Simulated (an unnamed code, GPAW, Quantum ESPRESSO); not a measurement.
# CaPb3S4 (Ca on 25 % of the Pb sites, one arrangement): spectral function in the small cell's zone, part 5 of 8

Wanted: the spectral function A(k,E) of CaPb3S4 (Ca on 25 % of the Pb sites, one arrangement) along the parent's path. Spin–orbit coupling is left out of the bands unless a step names it.

unnamed code, Quantum ESPRESSO 7.5 and GPAW 26.7.0; DFT, PBEsol, plane-wave PAW, default files, scalar-relativistic (the session's first sound run).

So far, gap on the k-mesh (eV): step 3 (unfolding onto the small cell, PBEsol) 0.516; step 4 (the same cell in Quantum ESPRESSO) 0.527.

The structure was built from a prototype and need not be the compound's stable phase.

## Step 6: Quantum ESPRESSO: bands

Level of this step: DFT, PBEsol, plane waves, ultrasoft GBRV pseudopotentials, scalar-relativistic (Quantum ESPRESSO).

The bands are solved at chosen points on the fixed potential, and their plane-wave coefficients give each state's weight in the small cell's zone.

File bands.in:

```
&control
  calculation = 'bands'
  prefix = 'pes'
  outdir = './tmp'
  pseudo_dir = './pp'
  verbosity = 'high'
/
&system
  ibrav = 0
  nat = 16
  ntyp = 3
  ecutwfc = 40.0
  ecutrho = 200.0
  occupations = 'smearing'
  nbnd = 97
  smearing = 'fd'
  degauss = 0.00147
/
&electrons
  conv_thr = 9.6e-08
  mixing_beta = 0.5
  electron_maxstep = 120
  diago_full_acc = .true.
/
ATOMIC_SPECIES
Pb 207.2000 pb_pbesol_v1.uspp.F.UPF
Ca 40.0780 ca_pbesol_v1.uspp.F.UPF
S 32.0600 s_pbesol_v1.4.uspp.F.UPF
CELL_PARAMETERS angstrom
 0.000000000 -5.870125000 -5.870125000
 5.870125000 5.870125000 0.000000000
 5.870125000 0.000000000 5.870125000
ATOMIC_POSITIONS crystal
Pb 0.500000000 0.000000000 0.000000000
Pb 0.500000000 0.500000000 0.000000000
Pb 0.500000000 -0.000000000 0.500000000
Pb 0.500000000 0.500000000 0.500000000
Pb -0.000000000 -0.000000000 0.000000000
Ca -0.000000000 0.500000000 0.000000000
Ca 0.000000000 0.000000000 0.500000000
Pb 0.000000000 0.500000000 0.500000000
S 0.238966855 0.250000000 0.250000000
S 0.244070801 0.744070802 0.244070801
S 0.244070801 0.244070801 0.744070802
S 0.238966855 0.750000000 0.750000000
S 0.761033145 0.250000000 0.250000000
S 0.755929198 0.755929198 0.255929199
S 0.755929198 0.255929199 0.755929198
S 0.761033145 0.750000000 0.750000000
K_POINTS crystal
39
 0.00000000 0.00000000 0.00000000 1
 -0.10000000 0.10000000 0.00000000 1
 -0.20000000 0.20000000 0.00000000 1
 -0.30000000 0.30000000 0.00000000 1
 -0.40000000 0.40000000 0.00000000 1
 -0.50000000 0.50000000 0.00000000 1
 ! [... 31 more points ...]
 0.00000000 0.25000000 0.25000000 1
 0.00000000 0.12500000 0.12500000 1
```

Run with:

```bash
OMP_NUM_THREADS=1 mpirun -n 4 pw.x -nk 4 -in bands.in > bands.out
```

What it wrote:

```text
[banner, memory and clock lines left out]
Program PWSCF v.7.5 starts

          URL

     Atomic positions and unit cell read from directory:
     ./tmp/pes.save/

     Found identity + (  0.0000  0.5000  0.5000) symmetry
     This is a supercell, fractional translations are disabled
     Message from routine setup:
     using ibrav=0 with symmetry is DISCOURAGED, use correct ibrav instead

     G-vector sticks info

     bravais-lattice index     =            0
     lattice parameter (alat)  =      15.6878  a.u.
     unit-cell volume          =    2730.0377 (a.u.)^3
     number of atoms/cell      =           16
     number of atomic types    =            3
     number of electrons       =       152.00
     number of Kohn-Sham states=           97
     kinetic-energy cutoff     =      40.0000  Ry
     charge density cutoff     =     200.0000  Ry
     Exchange-correlation= SLA  PW   PSX  PSC
                           (   1   4  10   8   0   0   0)

     celldm(1)=  15.687770  celldm(2)=   0.000000  celldm(3)=   0.000000
     celldm(4)=   0.000000  celldm(5)=   0.000000  celldm(6)=   0.000000

     crystal axes: (cart. coord. in units of alat)
               a(1) = (   0.000000  -0.707107  -0.707107 )
               a(2) = (   0.707107   0.707107   0.000000 )
               a(3) = (   0.707107   0.000000   0.707107 )

     reciprocal axes: (cart. coord. in units 2 pi/alat)
               b(1) = (  0.707107 -0.707107 -0.707107 )
               b(2) = (  0.707107  0.707107 -0.707107 )
               b(3) = (  0.707107 -0.707107  0.707107 )

     PseudoPot. # 1 for Pb read from file:
     ./pp/pb_pbesol_v1.uspp.F.UPF
     Pseudo is Ultrasoft + core correction, Zval = 14.0
     Generated by new atomic code, or converted to UPF format
     Using radial grid of  899 points,  6 beta functions with:
                l(1) =   0
                l(2) =   0
                l(3) =   1
                l(4) =   1
                l(5) =   2
                l(6) =   2
     Q(r) pseudized with  6 coefficients,  rinner =    1.000   1.000   1.000
                                                       1.000   1.000

     PseudoPot. # 2 for Ca read from file:
     ./pp/ca_pbesol_v1.uspp.F.UPF
     Pseudo is Ultrasoft + core correction, Zval = 10.0
     Generated by new atomic code, or converted to UPF format
     Using radial grid of  845 points,  6 beta functions with:
                l(1) =   0
                l(2) =   0
                l(3) =   1
                l(4) =   1
                l(5) =   2
                l(6) =   2
     Q(r) pseudized with  8 coefficients,  rinner =    1.500   1.500   1.500
                                                       1.500   1.500

     PseudoPot. # 3 for S  read from file:
     ./pp/s_pbesol_v1.4.uspp.F.UPF
     Pseudo is Ultrasoft + core correction, Zval =  6.0
     Generated by new atomic code, or converted to UPF format
     Using radial grid of  907 points,  6 beta functions with:
                l(1) =   0
                l(2) =   0
                l(3) =   1
                l(4) =   1
                l(5) =   2
                l(6) =   2
     Q(r) pseudized with  8 coefficients,  rinner =    1.300   1.300   1.300
                                                       1.300   1.300

     atomic species   valence    mass     pseudopotential
     Pb               14.00   207.20000     Pb( 1.00)
     Ca               10.00    40.07800     Ca( 1.00)
     S                 6.00    32.06000     S ( 1.00)

      4 Sym. Ops., with inversion, found

                                    s                        frac. trans.

      isym =  1     identity

 cryst.   s( 1) = (     1          0          0      )
                  (     0          1          0      )
                  (     0          0          1      )

 cart.    s( 1) = (  1.0000000  0.0000000 -0.0000000 )
                  ( -0.0000000  1.0000000  0.0000000 )
                  ( -0.0000000  0.0000000  1.0000000 )

      isym =  2     180 deg rotation - cart. axis [0,1,-1]

 cryst.   s( 2) = (    -1          0          0      )
                  (     0          0         -1      )
                  (     0         -1          0      )

 cart.    s( 2) = ( -1.0000000  0.0000000 -0.0000000 )
                  (  0.0000000 -0.0000000 -1.0000000 )
                  (  0.0000000 -1.0000000 -0.0000000 )

      isym =  3     inversion

 cryst.   s( 3) = (    -1          0          0      )
                  (     0         -1          0      )
                  (     0          0         -1      )

 cart.    s( 3) = ( -1.0000000 -0.0000000  0.0000000 )
                  (  0.0000000 -1.0000000 -0.0000000 )
                  (  0.0000000 -0.0000000 -1.0000000 )

      isym =  4     inv. 180 deg rotation - cart. axis [0,1,-1]

 cryst.   s( 4) = (     1          0          0      )
                  (     0          0          1      )
                  (     0          1          0      )

 cart.    s( 4) = (  1.0000000 -0.0000000  0.0000000 )
                  ( -0.0000000  0.0000000  1.0000000 )
                  ( -0.0000000  1.0000000  0.0000000 )

   Cartesian axes

     site n.     atom                  positions (alat units)
         1        Pb     tau(   1) = (   0.0000000  -0.3535534  -0.3535534  )
         2        Pb     tau(   2) = (   0.3535534   0.0000000  -0.3535534  )
         3        Pb     tau(   3) = (   0.3535534  -0.3535534   0.0000000  )
         4        Pb     tau(   4) = (   0.7071068   0.0000000   0.0000000  )
         5        Pb     tau(   5) = (   0.0000000   0.0000000   0.0000000  )
         6        Ca     tau(   6) = (   0.3535534   0.3535534   0.0000000  )
         7        Ca     tau(   7) = (   0.3535534   0.0000000   0.3535534  )
         8        Pb     tau(   8) = (   0.7071068   0.3535534   0.3535534  )
         9        S      tau(   9) = (   0.3535534   0.0078016   0.0078016  )
        10        S      tau(  10) = (   0.6987216   0.3535534  -0.0000000  )
        11        S      tau(  11) = (   0.6987216   0.0000000   0.3535534  )
        12        S      tau(  12) = (   1.0606602   0.3613550   0.3613550  )
        13        S      tau(  13) = (   0.3535534  -0.3613550  -0.3613550  )
        14        S      tau(  14) = (   0.7154919  -0.0000000  -0.3535534  )
        15        S      tau(  15) = (   0.7154919  -0.3535534   0.0000000  )
        16        S      tau(  16) = (   1.0606602  -0.0078016  -0.0078016  )

   Crystallographic axes

     site n.     atom                  positions (cryst. coord.)
         1        Pb     tau(   1) = (  0.5000000  0.0000000 -0.0000000  )
         2        Pb     tau(   2) = (  0.5000000  0.5000000 -0.0000000  )
[...]
k(   35) = (  -0.0000000   0.4166667  -0.4166667), wk =   0.0512821
        k(   36) = (   0.0000000  -0.5000000   0.5000000), wk =   0.0512821
        k(   37) = (   0.0000000   0.3750000   0.3750000), wk =   0.0512821
        k(   38) = (   0.0000000   0.2500000   0.2500000), wk =   0.0512821
        k(   39) = (   0.0000000   0.1250000   0.1250000), wk =   0.0512821

     Dense  grid:   130437 G-vectors     FFT dimensions: (  72,  72,  72)

     Smooth grid:    93321 G-vectors     FFT dimensions: (  64,  64,  64)

     Check: negative core charge=   -0.000007

     The potential is recalculated from file :
     ./tmp/pes.save/charge-density

     negative rho (up, down):  1.008E-01 0.000E+00
     Starting wfcs are  106 randomized atomic wfcs

     Band Structure Calculation
     Davidson diagonalization with overlap

     Computing kpt #:     1  of    10 on this pool
     c_bands:  1 eigenvalues not converged

     Computing kpt #:     2  of    10 on this pool
     c_bands:  3 eigenvalues not converged

     Computing kpt #:     3  of    10 on this pool

     Computing kpt #:     4  of    10 on this pool

     Computing kpt #:     5  of    10 on this pool

     Computing kpt #:     6  of    10 on this pool

     Computing kpt #:     7  of    10 on this pool

     Computing kpt #:     8  of    10 on this pool

     Computing kpt #:     9  of    10 on this pool

     Computing kpt #:    10  of    10 on this pool
     c_bands:  3 eigenvalues not converged

     ethr =  6.32E-11,  avg # of iterations =115.1

     End of band structure calculation

          k = 0.0000 0.0000 0.0000 ( 11575 PWs)   bands (ev):

   -32.1239 -32.1214 -13.2696 -13.2564 -13.2443 -13.2395 -13.2394 -13.2044
    -8.7274  -8.7206  -8.6954  -8.6748  -8.6729  -8.6595  -8.6593  -8.6587
    -8.6563  -8.6356  -8.5239  -8.4935  -8.4518  -8.4515  -8.4444  -8.4328
    -8.4327  -8.4293  -8.4143  -8.4136  -8.4057  -8.4050  -8.4010  -8.3952
    -8.3925  -8.3924  -8.3908  -8.3871  -8.3844  -8.3585  -5.1924  -4.0204
    -4.0202  -3.9025  -3.9015  -3.7469  -3.6412  -3.5614  -0.7138  -0.7129
    -0.0404   0.0544   1.0945   1.8155   3.2176   3.2302   3.2677   4.7675
     4.9926   5.0244   5.1064   5.1435   5.3386   5.8442   5.9664   6.0881
     6.1023   6.1114   6.1922   6.2489   6.2780   6.3429   6.4600   6.4690
     6.5183   6.5229   8.2259   8.2846   8.8112   8.8116   9.1028   9.1512
    10.2168  10.2181  10.6825  10.8118  10.8227  10.9046  11.0093  11.1510
    11.2033  11.3806  11.5583  12.3025  12.4359  13.1079  13.2395  13.4142
    13.5577

          k =-0.0000 0.1414 0.0000 ( 11683 PWs)   bands (ev):

   -32.1239 -32.1214 -13.2680 -13.2560 -13.2442 -13.2399 -13.2396 -13.2060
    -8.7255  -8.7189  -8.6945  -8.6741  -8.6721  -8.6608  -8.6590  -8.6585
    -8.6565  -8.6367  -8.5204  -8.4919  -8.4512  -8.4509  -8.4425  -8.4347
    -8.4347  -8.4308  -8.4137  -8.4130  -8.4057  -8.4049  -8.4027  -8.3959
[...]
13.4132

          k =-0.0000 0.2828 0.0000 ( 11666 PWs)   bands (ev):

[...]
13.1661

          k = 0.0000 0.4243-0.0000 ( 11638 PWs)   bands (ev):

[...]
13.0799

          k =-0.0000 0.5657 0.0000 ( 11658 PWs)   bands (ev):

[...]
13.0907

          k = 0.0000 0.7071 0.0000 ( 11702 PWs)   bands (ev):

[...]
13.2152

          k = 0.0000-0.5657-0.0000 ( 11658 PWs)   bands (ev):

[...]
13.0907

          k =-0.0000-0.4243 0.0000 ( 11638 PWs)   bands (ev):

[...]
13.0799

          k = 0.0000-0.2828-0.0000 ( 11666 PWs)   bands (ev):

[...]
13.1661

          k = 0.0000-0.1414-0.0000 ( 11683 PWs)   bands (ev):

[...]
13.4132

          k = 0.0884 0.0000 0.0884 ( 11687 PWs)   bands (ev):

[...]
13.5189

          k = 0.1768 0.0000 0.1768 ( 11648 PWs)   bands (ev):

[...]
13.2442

          k = 0.2652-0.0000 0.2652 ( 11656 PWs)   bands (ev):

[...]
12.9780

          k = 0.3536 0.0000 0.3536 ( 11674 PWs)   bands (ev):

[...]
12.5406

          k = 0.2475 0.2475-0.7071 ( 11674 PWs)   bands (ev):

[...]
12.6063

          k = 0.1414 0.1414-0.7071 ( 11688 PWs)   bands (ev):

[...]
12.9484

          k = 0.0354 0.0354-0.7071 ( 11678 PWs)   bands (ev):

[...]
k =-0.0707-0.0707 0.7071 ( 11662 PWs)   bands (ev):

[...]
k =-0.1768-0.1768 0.7071 ( 11680 PWs)   bands (ev):

[...]
k =-0.2828-0.2828 0.7071 ( 11670 PWs)   bands (ev):

[...]
k = 0.3182 0.3182 0.0000 ( 11660 PWs)   bands (ev):

[...]
k = 0.2121 0.2121-0.0000 ( 11648 PWs)   bands (ev):

[...]
k = 0.1061 0.1061-0.0000 ( 11675 PWs)   bands (ev):

[...]
k = 0.0884 0.0884 0.0884 ( 11708 PWs)   bands (ev):

[...]
k = 0.1768 0.1768 0.1768 ( 11675 PWs)   bands (ev):

[...]
k = 0.2652 0.2652 0.2652 ( 11648 PWs)   bands (ev):

[...]
k = 0.3536 0.3536 0.3536 ( 11660 PWs)   bands (ev):

[...]
k =-0.2652-0.2652-0.2652 ( 11648 PWs)   bands (ev):

[...]
k =-0.1768-0.1768-0.1768 ( 11675 PWs)   bands (ev):

[...]
k =-0.0884-0.0884-0.0884 ( 11708 PWs)   bands (ev):

[...]
k = 0.0000 0.1179-0.1179 ( 11673 PWs)   bands (ev):

[...]
k =-0.0000 0.2357-0.2357 ( 11644 PWs)   bands (ev):

[...]
12.9227

          k = 0.0000 0.3536-0.3536 ( 11674 PWs)   bands (ev):

[...]
12.5319

          k = 0.0000 0.4714-0.4714 ( 11688 PWs)   bands (ev):

[...]
12.7060

          k =-0.0000 0.5893-0.5893 ( 11656 PWs)   bands (ev):

[...]
13.0432

          k = 0.0000-0.7071 0.7071 ( 11702 PWs)   bands (ev):

[...]
13.1338

          k = 0.5303-0.0000 0.0000 ( 11662 PWs)   bands (ev):

[...]
13.1247

          k = 0.3536 0.0000 0.0000 ( 11650 PWs)   bands (ev):

[...]
13.1943

          k = 0.1768 0.0000 0.0000 ( 11671 PWs)   bands (ev):

[...]
-8.3929  -8.3926  -8.3909  -8.3882  -8.3855  -8.3585  -5.1477  -4.0414
    -4.0338  -3.9163  -3.9154  -3.7416  -3.7033  -3.5502  -0.6191  -0.6183
    -0.0204   0.0818   0.9425   1.6545   3.2615   3.2733   3.5550   5.0138
     5.0280   5.0526   5.0573   5.0580   5.0860   5.6755   5.9256   5.9805
     6.0587   6.0839   6.1455   6.1738   6.2917   6.2947   6.3132   6.4604
     6.4683   6.7269   7.9986   8.0289   8.9231   8.9293   9.5790   9.6520
    10.2840  10.2865  10.6994  10.8430  10.8912  10.9107  10.9963  11.1495
    11.3634  11.3905  11.6539  12.3744  12.4611  13.1087  13.2418  13.2922
    13.4015

     XML data file, pseudopotentials, collected wavefunctions

```

A(k,E), total over k along the path and E. Zero: valence-band maximum.

Values in eV⁻¹, 12 rows by 16 columns, each cell a mean:
```
0.7 1.0 0.6 0.1 0.2 1.1 0.9 0.8 0.9 0.7 1.0 0.4 0.5 1.0 0.8 0.2
0.4 0.6 0.8 0.6 0.6 0.5 0.8 0.8 0.6 0.4 0.9 1.4 1.1 0.7 0.6 0.6
0.0 0.1 0.0 0.0 0.1 0.0 0.2 0.5 0.1 0.1 0.3 0.6 0.7 0.3 0.0 0.0
0.0 0.0 0.0 0.0 0.0 0.0 0.1 0.2 0.0 0.0 0.3 0.4 0.4 0.1 0.0 0.0
1.9 0.9 0.3 0.1 0.2 0.4 0.7 1.1 1.5 1.8 1.3 1.3 0.9 0.6 0.6 0.2
0.6 1.1 1.4 1.1 1.5 0.9 0.8 0.9 0.8 0.7 0.6 0.5 1.0 0.7 0.3 1.2
0.0 0.1 0.3 0.5 0.3 1.0 0.5 0.2 0.1 0.0 0.2 0.1 0.0 0.9 1.2 0.3
0.0 0.0 0.0 0.5 0.6 0.1 0.0 0.0 0.0 0.0 0.0 0.0 0.0 0.0 0.1 0.7
0.5 0.4 0.2 0.3 0.2 0.0 0.0 0.1 0.4 0.4 0.3 0.0 0.0 0.0 0.0 0.4
0.1 0.1 0.3 0.2 0.3 0.4 0.4 0.5 0.1 0.1 0.2 0.4 0.4 0.5 0.6 0.2
0.0 0.0 0.0 0.0 0.0 0.0 0.0 0.0 0.0 0.0 0.0 0.1 0.3 0.0 0.0 0.0
0.0 0.0 0.0 0.0 0.0 0.0 0.0 0.0 0.0 0.0 0.0 0.0 0.0 0.0 0.0 0.0
```
Columns: k along the path (Å⁻¹) from 0 to 4.80 (not evenly spaced); rows upwards: E (eV) from -11.4 to 4.40.

Peaks of A(k,E) at the labelled points: for each region the eleven nearest the zero at most, each over 6 % of that point's highest, and the highest may be left out; weight and spread sum the levels within three half widths or 0.3 eV, so near peaks share levels. Peaks of the spectral function, the first 40 of 61 rows:

```tsv
point	weight on	E (eV)	A (1/eV)	weight near the peak	rms spread of levels (eV)
Γ	total	-2.32	1.927	1.211	0.112
Γ	total	-2.02	12.79	3.124	0.096
Γ	total	2.4	0.873	0.234	0.111
Γ	total	2.62	0.775	0.38	0.199
Γ	total	2.86	0.996	0.42	0.189
Γ	total	3.1	1.143	0.314	0.115
Γ	total	4.02	3.558	0.939	0.067
Γ	total	4.16	3.139	0.939	0.067
X	total	-7.18	3.125	0.499	0
X	total	-5.06	6.158	0.983	0.006
X	total	-3.52	3.271	0.498	0
X	total	-3.16	5.601	1.439	0.102
X	total	-2.94	3.374	1.439	0.102
X	total	-2.44	0.994	0.172	0.098
X	total	2.54	3.364	0.896	0.093
X	total	2.72	2.726	1.012	0.13
X	total	2.92	0.973	0.51	0.081
X	total	3.28	1.039	0.156	0
U	total	-3.38	2.06	0.508	0.1
U	total	-2.78	5.003	0.786	0.003
U	total	-2.46	1.525	0.308	0.062
U	total	-2.32	0.912	0.52	0.189
U	total	-2.04	1.422	0.311	0.132
U	total	-1.46	1.364	0.214	0
U	total	2.02	1.124	0.173	0
U	total	2.5	1.345	0.203	0
U	total	2.84	1.392	0.348	0.144
U	total	3.14	1.037	0.559	0.239
U	total	3.4	1.511	0.61	0.197
K	total	-3.38	2.06	0.508	0.1
K	total	-2.78	5.003	0.786	0.003
K	total	-2.46	1.525	0.308	0.062
K	total	-2.32	0.912	0.52	0.189
K	total	-2.04	1.422	0.311	0.132
K	total	-1.46	1.364	0.214	0
K	total	2.02	1.124	0.173	0
K	total	2.5	1.345	0.203	0
K	total	2.84	1.392	0.348	0.144
K	total	3.14	1.037	0.559	0.239
K	total	3.4	1.511	0.61	0.197
```

Edge weights, by row:

```tsv
state (among the solved points)	E (eV)	k1	k2	k3	weight
valence top	0	0.5	0.5	0.5	0.487
valence top	0	0.5	0	0	0.487
valence top	0	0	0	0	0.02
conduction bottom	0.527	0	0	0.5	0.245
conduction bottom	0.527	0	0.5	0	0.245
conduction bottom	0.527	0.5	0.5	0.5	0.243
conduction bottom	0.527	0.5	0	0	0.243
```

Levels are drawn here with a half width of 0.05 eV, so heights of A(k,E) don't compare between steps with other widths.

[end of part 5 of 8]

[Logs are printed without paths, hosts, clocks, repeated set-up lines and the standing remarks that a program may print on its own settings, such as how far it seeks lower states.]

[Hosts, paths, dates, database ids (printed as entryN), source tags and the programs' standing remarks are cut or masked in the printed files.]

[Maps of the electrostatic potential energy from the unnamed code leave out the sawtooth potential of an applied field or a dipole correction, so their vacuum need not be flat; work functions include it.]
